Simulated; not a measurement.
# OH on Al(100), bridge start, 2x2 cell: photoemission fingerprints, part 2 of 5

Wanted: core-level shifts and unfolded surface bands for OH on Al(100), bridge start, 2x2 cell.

DFT, PBE, plane-wave PAW, default files, scalar-relativistic.

So far, work function, upper face (eV): step 2 (the clean face) 4.27.

### Step 3. Relaxation

System of this step: Al20HO. The cell holds 22 atoms: 1 H, 1 O and 20 Al. Cell: a = 5.713 Å, b = 5.713 Å, c = 25.330 Å, α = 90.0°, β = 90.0°, γ = 90.0°. It derives from Al. How the cell was made: adsorbate; added: OH; site: bridge; coverage 0.25 monolayer; cell: 2x2; on one face. Regions: ad, 2 atoms (1 H and 1 O); L1, 4 atoms (4 Al); L2, 4 atoms (4 Al); L3, 4 atoms (4 Al); rest, 8 atoms (8 Al). Vacuum lies along c.

Levels and vacuum steps follow bond lengths, so the atoms are relaxed first. 12 atoms are held to stand for the bulk. A dipole correction cancels the field between unlike faces.

Input file input.yaml:

```yaml
crystal:
  lattice:
    - [5.713422792, 0.0, 0.0]
    - [0.0, 5.713422792, 0.0]
    - [0.0, 0.0, 25.33]
  atoms:
    - { symbol: H, position: [0.348598475, 0.0, 0.703908409] }
    - { symbol: O, position: [0.252234649, 0.0, 0.672325306] }
    - { symbol: Al, position: [0.0, 0.0, 0.615080932] }
    - { symbol: Al, position: [0.5, 0.0, 0.615080932] }
    - { symbol: Al, position: [0.0, 0.5, 0.615080932] }
    - { symbol: Al, position: [0.5, 0.5, 0.615080932] }
    - { symbol: Al, position: [0.25, 0.25, 0.535333597] }
    - { symbol: Al, position: [0.75, 0.25, 0.535333597] }
    - { symbol: Al, position: [0.25, 0.75, 0.535333597] }
    - { symbol: Al, position: [0.75, 0.75, 0.535333597] }
    - { symbol: Al, position: [0.0, 0.0, 0.455586261] }
    - { symbol: Al, position: [0.5, 0.0, 0.455586261] }
    - { symbol: Al, position: [0.0, 0.5, 0.455586261] }
    - { symbol: Al, position: [0.5, 0.5, 0.455586261] }
    - { symbol: Al, position: [0.25, 0.25, 0.375838926] }
    - { symbol: Al, position: [0.75, 0.25, 0.375838926] }
    - { symbol: Al, position: [0.25, 0.75, 0.375838926] }
    - { symbol: Al, position: [0.75, 0.75, 0.375838926] }
    - { symbol: Al, position: [0.0, 0.0, 0.296091591] }
    - { symbol: Al, position: [0.5, 0.0, 0.296091591] }
    - { symbol: Al, position: [0.0, 0.5, 0.296091591] }
    - { symbol: Al, position: [0.5, 0.5, 0.296091591] }
kpoints:
  mp_grid: { grid: [6, 6, 1] }
scf:
  occupations: { method: fermi_dirac, width: 0.05 }
  n_extra_bands: 17
hamiltonian:
  xc: pbe
  pseudopotentials: { kind: paw }
output:
  forces: true
  write_potential: true
  volumetric_format: []
efield:
  axis: 3
  dipole_correction: true
relax:
  f_tol: 0.03
  max_steps: 45
  constraints: [{ sites: [10, 11, 12, 13, 14, 15, 16, 17, 18, 19, 20, 21] }]
```

Started as:

```
$ dft run input.yaml --threads 4 --pin off --max-ram 12288MiB --backend cpu --events-out ev --progress --plain --runs-dir out
```

Numbers of over 12 decimals in the logs are rounded to 6 here.

Output:

```text
[...]
Crystal: 22 atoms, lattice volume = 826.852 Å³
Basis set: ecut = 420 eV, 16241 PW (Γ), exchange–correlation on 80×80×360 points (8 copies of the dense FFT grid, shifted against one another)
Bands: 51, of which v1, the nominal top of the filled ones, is band 34 counted from 1 (33 counted from 0)
Symmetry: 2 space group operations
[...]
k-points: 16 of 36 (time reversal used)
[...]
SCF iter   1: F=—  HF=-11330.048432 eV  |F-HF|=—  |Δ(HF+E_count)|=         —  Δρ=1.85e-3  dr2=6.50e-1  ethr=1.77e-3  p=0.032 e·Å  D=6.98e-3 V/Å  ΔV_dip=-0.18 eV  dr2_dipole=3.85e-1  V_vac-E_F(+/−)=3.99/4.17 eV  ⟨swp⟩=9.5  Hψ=5010  notcnv=0  defer=22
[...]
SCF iter   6: F=-11330.018836 eV  HF=-11330.018838 eV  |F-HF|=1.27e-6  |Δ(HF+E_count)|=   1.77e-6  Δρ=6.93e-6  dr2=1.71e-6  ethr=2.94e-8  p=0.139 e·Å  D=3.05e-2 V/Å  ΔV_dip=-0.77 eV  dr2_dipole=5.51e-7  V_vac-E_F(+/−)=3.55/4.32 eV  ⟨swp⟩=11.6  Hψ=7038  notcnv=0
SCF 1 converged in 6 iterations: F = -11330.018836 eV  dr2 = 1.71e-6
[...]
relax step   1: F+E_penalty+E_count = -11330.01883645 eV  Δ(F+E_penalty+E_count) = +0.000e0 eV  max|allowed force component| = 1.526e0 eV/Å  Δτ_max = 0.0000 Å  (6 SCF iters, dr2 threshold 2.25e-5 eV, accepted)
[...]
SCF iter   4: F=-11330.192693 eV  HF=-11330.192724 eV  |F-HF|=3.02e-5  |Δ(HF+E_count)|=   7.38e-5  Δρ=3.64e-5  dr2=3.78e-5  ethr=1.49e-7  p=0.172 e·Å  D=3.76e-2 V/Å  ΔV_dip=-0.95 eV  dr2_dipole=1.29e-5  V_vac-E_F(+/−)=3.38/4.33 eV  ⟨swp⟩=12.7  Hψ=7959  notcnv=0
SCF 2 converged in 4 iterations: F = -11330.192693 eV  dr2 = 3.78e-5
relax step   2: F+E_penalty+E_count = -11330.19269349 eV  Δ(F+E_penalty+E_count) = -1.739e-1 eV  max|allowed force component| = 9.925e-1 eV/Å  Δτ_max = 0.1041 Å  (4 SCF iters, dr2 threshold 1.00e-4 eV, accepted)
SCF iter   1: F=—  HF=-11330.445627 eV  |F-HF|=—  |Δ(HF+E_count)|=         —  Δρ=6.74e-3  dr2=3.92e-1  ethr=2.42e-3  p=0.172 e·Å  D=3.76e-2 V/Å  ΔV_dip=-0.95 eV  dr2_dipole=9.49e-2  V_vac-E_F(+/−)=3.36/4.31 eV  ⟨swp⟩=4.5  Hψ=2521  notcnv=0  defer=38
[...]
SCF iter   6: F=-11330.347102 eV  HF=-11330.347103 eV  |F-HF|=9.13e-7  |Δ(HF+E_count)|=   7.33e-6  Δρ=1.41e-5  dr2=2.33e-6  ethr=9.19e-8  p=0.247 e·Å  D=5.41e-2 V/Å  ΔV_dip=-1.37 eV  dr2_dipole=4.77e-7  V_vac-E_F(+/−)=2.96/4.33 eV  ⟨swp⟩=14.3  Hψ=7955  notcnv=0
SCF 3 converged in 6 iterations: F = -11330.347102 eV  dr2 = 2.33e-6
[...]
relax step   3: F+E_penalty+E_count = -11330.34710159 eV  Δ(F+E_penalty+E_count) = -1.544e-1 eV  max|allowed force component| = 2.471e0 eV/Å  Δτ_max = 0.1948 Å  (6 SCF iters, dr2 threshold 6.16e-5 eV, accepted)
[...]
relax step   4: F+E_penalty+E_count = -11330.44980082 eV  Δ(F+E_penalty+E_count) = -1.027e-1 eV  max|allowed force component| = 1.977e-1 eV/Å  Δτ_max = 0.1975 Å  (5 SCF iters, dr2 threshold 1.00e-4 eV, accepted)
[...]
relax step   5: F+E_penalty+E_count = -11330.45106587 eV  Δ(F+E_penalty+E_count) = -1.265e-3 eV  max|allowed force component| = 9.283e-2 eV/Å  Δτ_max = 0.0612 Å  (5 SCF iters, dr2 threshold 2.44e-6 eV, accepted)
[...]
relax step   6: F+E_penalty+E_count = -11330.45418482 eV  Δ(F+E_penalty+E_count) = -3.119e-3 eV  max|allowed force component| = 3.074e-2 eV/Å  Δτ_max = 0.0439 Å  (6 SCF iters, accepted)
SCF iter   1: F=—  HF=-11330.453716 eV  |F-HF|=—  |Δ(HF+E_count)|=         —  Δρ=4.78e-4  dr2=1.08e-3  ethr=2.23e-5  p=0.239 e·Å  D=5.23e-2 V/Å  ΔV_dip=-1.32 eV  dr2_dipole=9.31e-6  V_vac-E_F(+/−)=3.01/4.33 eV  ⟨swp⟩=2.4  Hψ=1853  notcnv=0  defer=77
[...]
SCF iter   6: F=-11330.454349 eV  HF=-11330.454349 eV  |F-HF|=6.70e-9  |Δ(HF+E_count)|=   4.14e-8  Δρ=4.99e-7  dr2=1.93e-9  ethr=1.49e-10  p=0.238 e·Å  D=5.22e-2 V/Å  ΔV_dip=-1.32 eV  dr2_dipole=1.14e-10  V_vac-E_F(+/−)=3.01/4.33 eV  ⟨swp⟩=10.8  Hψ=5885  notcnv=0
SCF 7 converged in 6 iterations: F = -11330.454349 eV  dr2 = 1.93e-9
relax step   7: F+E_penalty+E_count = -11330.45434895 eV  Δ(F+E_penalty+E_count) = -1.641e-4 eV  max|allowed force component| = 1.754e-3 eV/Å  Δτ_max = 0.0160 Å  (6 SCF iters, accepted)
NSCF: frozen V_eff on 16 k-points
[...]
SCF converged after 6 iterations
Free energy (F): -11330.454349 eV
[...]
Internal energy: -11330.376386 eV  (E = F + TS)
E sigma→0 (E₀):  -11330.415368 eV
Entropy (-TS):   -0.077963 eV (-3.544 meV/atom)
Fermi energy:    1.133838 eV
Dipole field:    D = 0.052198 V/Å  (p = 0.238517 e·Å, saw-weighted, corrected)
Work function:   Φ+ = 3.0099 eV   Φ− = 4.3321 eV
[...]
--- Forces (eV/Å), atoms counted from 1 ---
  atom   1  H     -0.00146590     0.00000000    -0.00098556
  atom   2  O     -0.00175437     0.00000000     0.00020971
  atom   3  Al    -0.00056321     0.00000000    -0.00057498
  atom   4  Al    -0.00145091     0.00000000    -0.00005005
  atom   5  Al     0.00011628     0.00000000    -0.00047622
  atom   6  Al    -0.00023778     0.00000000     0.00043472
  atom   7  Al    -0.00014678    -0.00041020     0.00034466
  atom   8  Al    -0.00050556    -0.00024960     0.00058309
  atom   9  Al    -0.00014678     0.00041020     0.00034466
  atom  10  Al    -0.00050556     0.00024960     0.00058309
  atom  11  Al     0.12720444     0.00000000    -0.07683386
  atom  12  Al    -0.12276563     0.00000000    -0.07510939
  atom  13  Al     0.04821478     0.00000000     0.05125073
  atom  14  Al    -0.04323184     0.00000000     0.05422878
  atom  15  Al     0.00021586    -0.05605495     0.14198891
  atom  16  Al    -0.00053605    -0.03416791     0.16685264
  atom  17  Al     0.00021586     0.05605495     0.14198891
  atom  18  Al    -0.00053605     0.03416791     0.16685264
  atom  19  Al     0.00559767     0.00000000    -0.12125195
  atom  20  Al    -0.00702467     0.00000000    -0.12170507
  atom  21  Al    -0.02811799     0.00000000    -0.16479782
  atom  22  Al     0.02739529     0.00000000    -0.16389512
  max |Σ_I F_I| component: 2.89e-5 eV/Å
--- Band table (eV; the first three rows and the last of 16) ---
  k-point 0: bands = [... 30 lower, -0.0928, -0.0192, 0.6771, 0.7980, 0.8993, 1.1059, 1.3714, 1.4673, ... 13 higher]
  k-point 1: bands = [... 30 lower, 0.1474, 0.5656, 0.7837, 0.9386, 1.0118, 1.5298, 1.6360, 1.9180, ... 13 higher]
  k-point 2: bands = [... 30 lower, 0.1134, 0.6464, 0.9113, 0.9174, 1.4927, 1.9192, 2.2667, 2.4581, ... 13 higher]
  k-point 15: bands = [... 30 lower, 1.3439, 1.4657, 1.4828, 1.5585, 1.5728, 2.0252, 2.1089, 2.1328, ... 13 higher]
--- Relaxed structure (7 steps of the walk, 7 accepted, 0 SCFs on fresh bases) ---
  F+E_penalty+E_count = -11330.45434895 eV   max|allowed force component| = 1.754e-3 eV/Å
  atoms:
    - { symbol: H, position: [0.252572, 0.0, 0.704835] }
    - { symbol: O, position: [0.252204, 0.0, 0.666506] }
    - { symbol: Al, position: [-0.011685, 0.0, 0.620618] }
    - { symbol: Al, position: [0.515454, 0.0, 0.620514] }
    - { symbol: Al, position: [-0.00441925, 0.500000, 0.613662] }
    - { symbol: Al, position: [0.505300, 0.500000, 0.613587] }
    - { symbol: Al, position: [0.250326, 0.243278, 0.536916] }
    - { symbol: Al, position: [0.750348, 0.249170, 0.533943] }
    - { symbol: Al, position: [0.250326, 0.756722, 0.536916] }
    - { symbol: Al, position: [0.750348, 0.750830, 0.533943] }
    - { symbol: Al, position: [0.0, 0.0, 0.455586] }
    - { symbol: Al, position: [0.500000, 0.0, 0.455586] }
    - { symbol: Al, position: [0.0, 0.500000, 0.455586] }
    - { symbol: Al, position: [0.500000, 0.500000, 0.455586] }
    - { symbol: Al, position: [0.250000, 0.250000, 0.375838926] }
    - { symbol: Al, position: [0.75, 0.250000, 0.375838926] }
    - { symbol: Al, position: [0.250000, 0.75, 0.375838926] }
    - { symbol: Al, position: [0.75, 0.75, 0.375838926] }
    - { symbol: Al, position: [0.0, 0.0, 0.296091591] }
    - { symbol: Al, position: [0.500000, 0.0, 0.296091591] }
    - { symbol: Al, position: [0.0, 0.500000, 0.296091591] }
    - { symbol: Al, position: [0.500000, 0.500000, 0.296091591] }
```

Elapsed: 46 s, on 4 threads of Intel Xeon 6975P-C (Granite Rapids), shared host; peak memory 1.5 GiB; 2.9 min of CPU time.

This run has no spin polarisation although its electron count is odd.

The steps of the relaxation:

| step | energy less that of the first step (eV) | largest force component (eV/Å) |
| --- | --- | --- |
| 1 | 0.0000 | 1.5260 |
| 2 | -0.1739 | 0.9925 |
| 3 | -0.3283 | 2.4705 |
| 4 | -0.4310 | 0.1977 |
| 5 | -0.4322 | 0.0928 |
| 6 | -0.4353 | 0.0307 |
| 7 | -0.4355 | 0.0018 |

Forces are held to the 2 operations that the run works with; a distortion that breaks them can't arise in this run.

The atoms that moved most (Å):

| atom | dx | dy | dz | length |
| --- | --- | --- | --- | --- |
| H1 | -0.549 | 0.000 | 0.023 | 0.549 |
| Al4 | 0.088 | 0.000 | 0.138 | 0.164 |
| Al3 | -0.067 | 0.000 | 0.140 | 0.155 |
| O2 | 0.000 | 0.000 | -0.147 | 0.147 |
| Al9 | 0.002 | 0.038 | 0.040 | 0.056 |
| Al7 | 0.002 | -0.038 | 0.040 | 0.056 |
| Al6 | 0.030 | 0.000 | -0.038 | 0.048 |
| Al5 | -0.025 | 0.000 | -0.036 | 0.044 |

The relaxed structure:

```cif
data_structure
_symmetry_space_group_name_H-M 'P 1'
_symmetry_Int_Tables_number 1
_cell_length_a 5.7134
_cell_length_b 5.7134
_cell_length_c 25.3300
_cell_angle_alpha 90.000
_cell_angle_beta 90.000
_cell_angle_gamma 90.000
_cell_volume 826.85
loop_
_atom_site_label
_atom_site_type_symbol
_atom_site_fract_x
_atom_site_fract_y
_atom_site_fract_z
_atom_site_occupancy
H1 H 0.25257 0.00000 0.70484 1
O2 O 0.25220 0.00000 0.66651 1
Al3 Al 0.98832 0.00000 0.62062 1
Al4 Al 0.51545 0.00000 0.62051 1
Al5 Al 0.99558 0.50000 0.61366 1
Al6 Al 0.50530 0.50000 0.61359 1
Al7 Al 0.25033 0.24328 0.53692 1
Al8 Al 0.75035 0.24917 0.53394 1
Al9 Al 0.25033 0.75672 0.53692 1
Al10 Al 0.75035 0.75083 0.53394 1
Al11 Al 0.00000 0.00000 0.45559 1
Al12 Al 0.50000 0.00000 0.45559 1
Al13 Al 0.00000 0.50000 0.45559 1
Al14 Al 0.50000 0.50000 0.45559 1
Al15 Al 0.25000 0.25000 0.37584 1
Al16 Al 0.75000 0.25000 0.37584 1
Al17 Al 0.25000 0.75000 0.37584 1
Al18 Al 0.75000 0.75000 0.37584 1
Al19 Al 0.00000 0.00000 0.29609 1
Al20 Al 0.50000 0.00000 0.29609 1
Al21 Al 0.00000 0.50000 0.29609 1
Al22 Al 0.50000 0.50000 0.29609 1
```

Numbers from this step:

```
free energy               : -11330.4543 eV
energy at zero smearing   : -11330.4154 eV
smearing term TS          : 0.07796 eV
Fermi energy              : 1.134 eV
symmetry operations       : 2
work function, upper face : 3.01 eV
work function, lower face : 4.332 eV
```

The relaxation ends 20 meV an atom lower, with a largest force component of 0.0018 eV/Å on the free atoms. For the work function, upper face, step 2 gave 4.27 eV; this run, with 22 atoms, gives 3.01 eV (-30 %).

(Part 2 of 5 ends here.)

[Logs are printed without paths, hosts, clocks, repeated set-up lines and the standing remarks that a program may print on its own settings, such as how far it seeks lower states.]

[Hosts, paths, dates, database ids (printed as entryN), source tags and the programs' standing remarks are cut or masked in the printed files.]

[Maps of the electrostatic potential energy from the program leave out the sawtooth potential of an applied field or a dipole correction, so their vacuum need not be flat; work functions include it.]
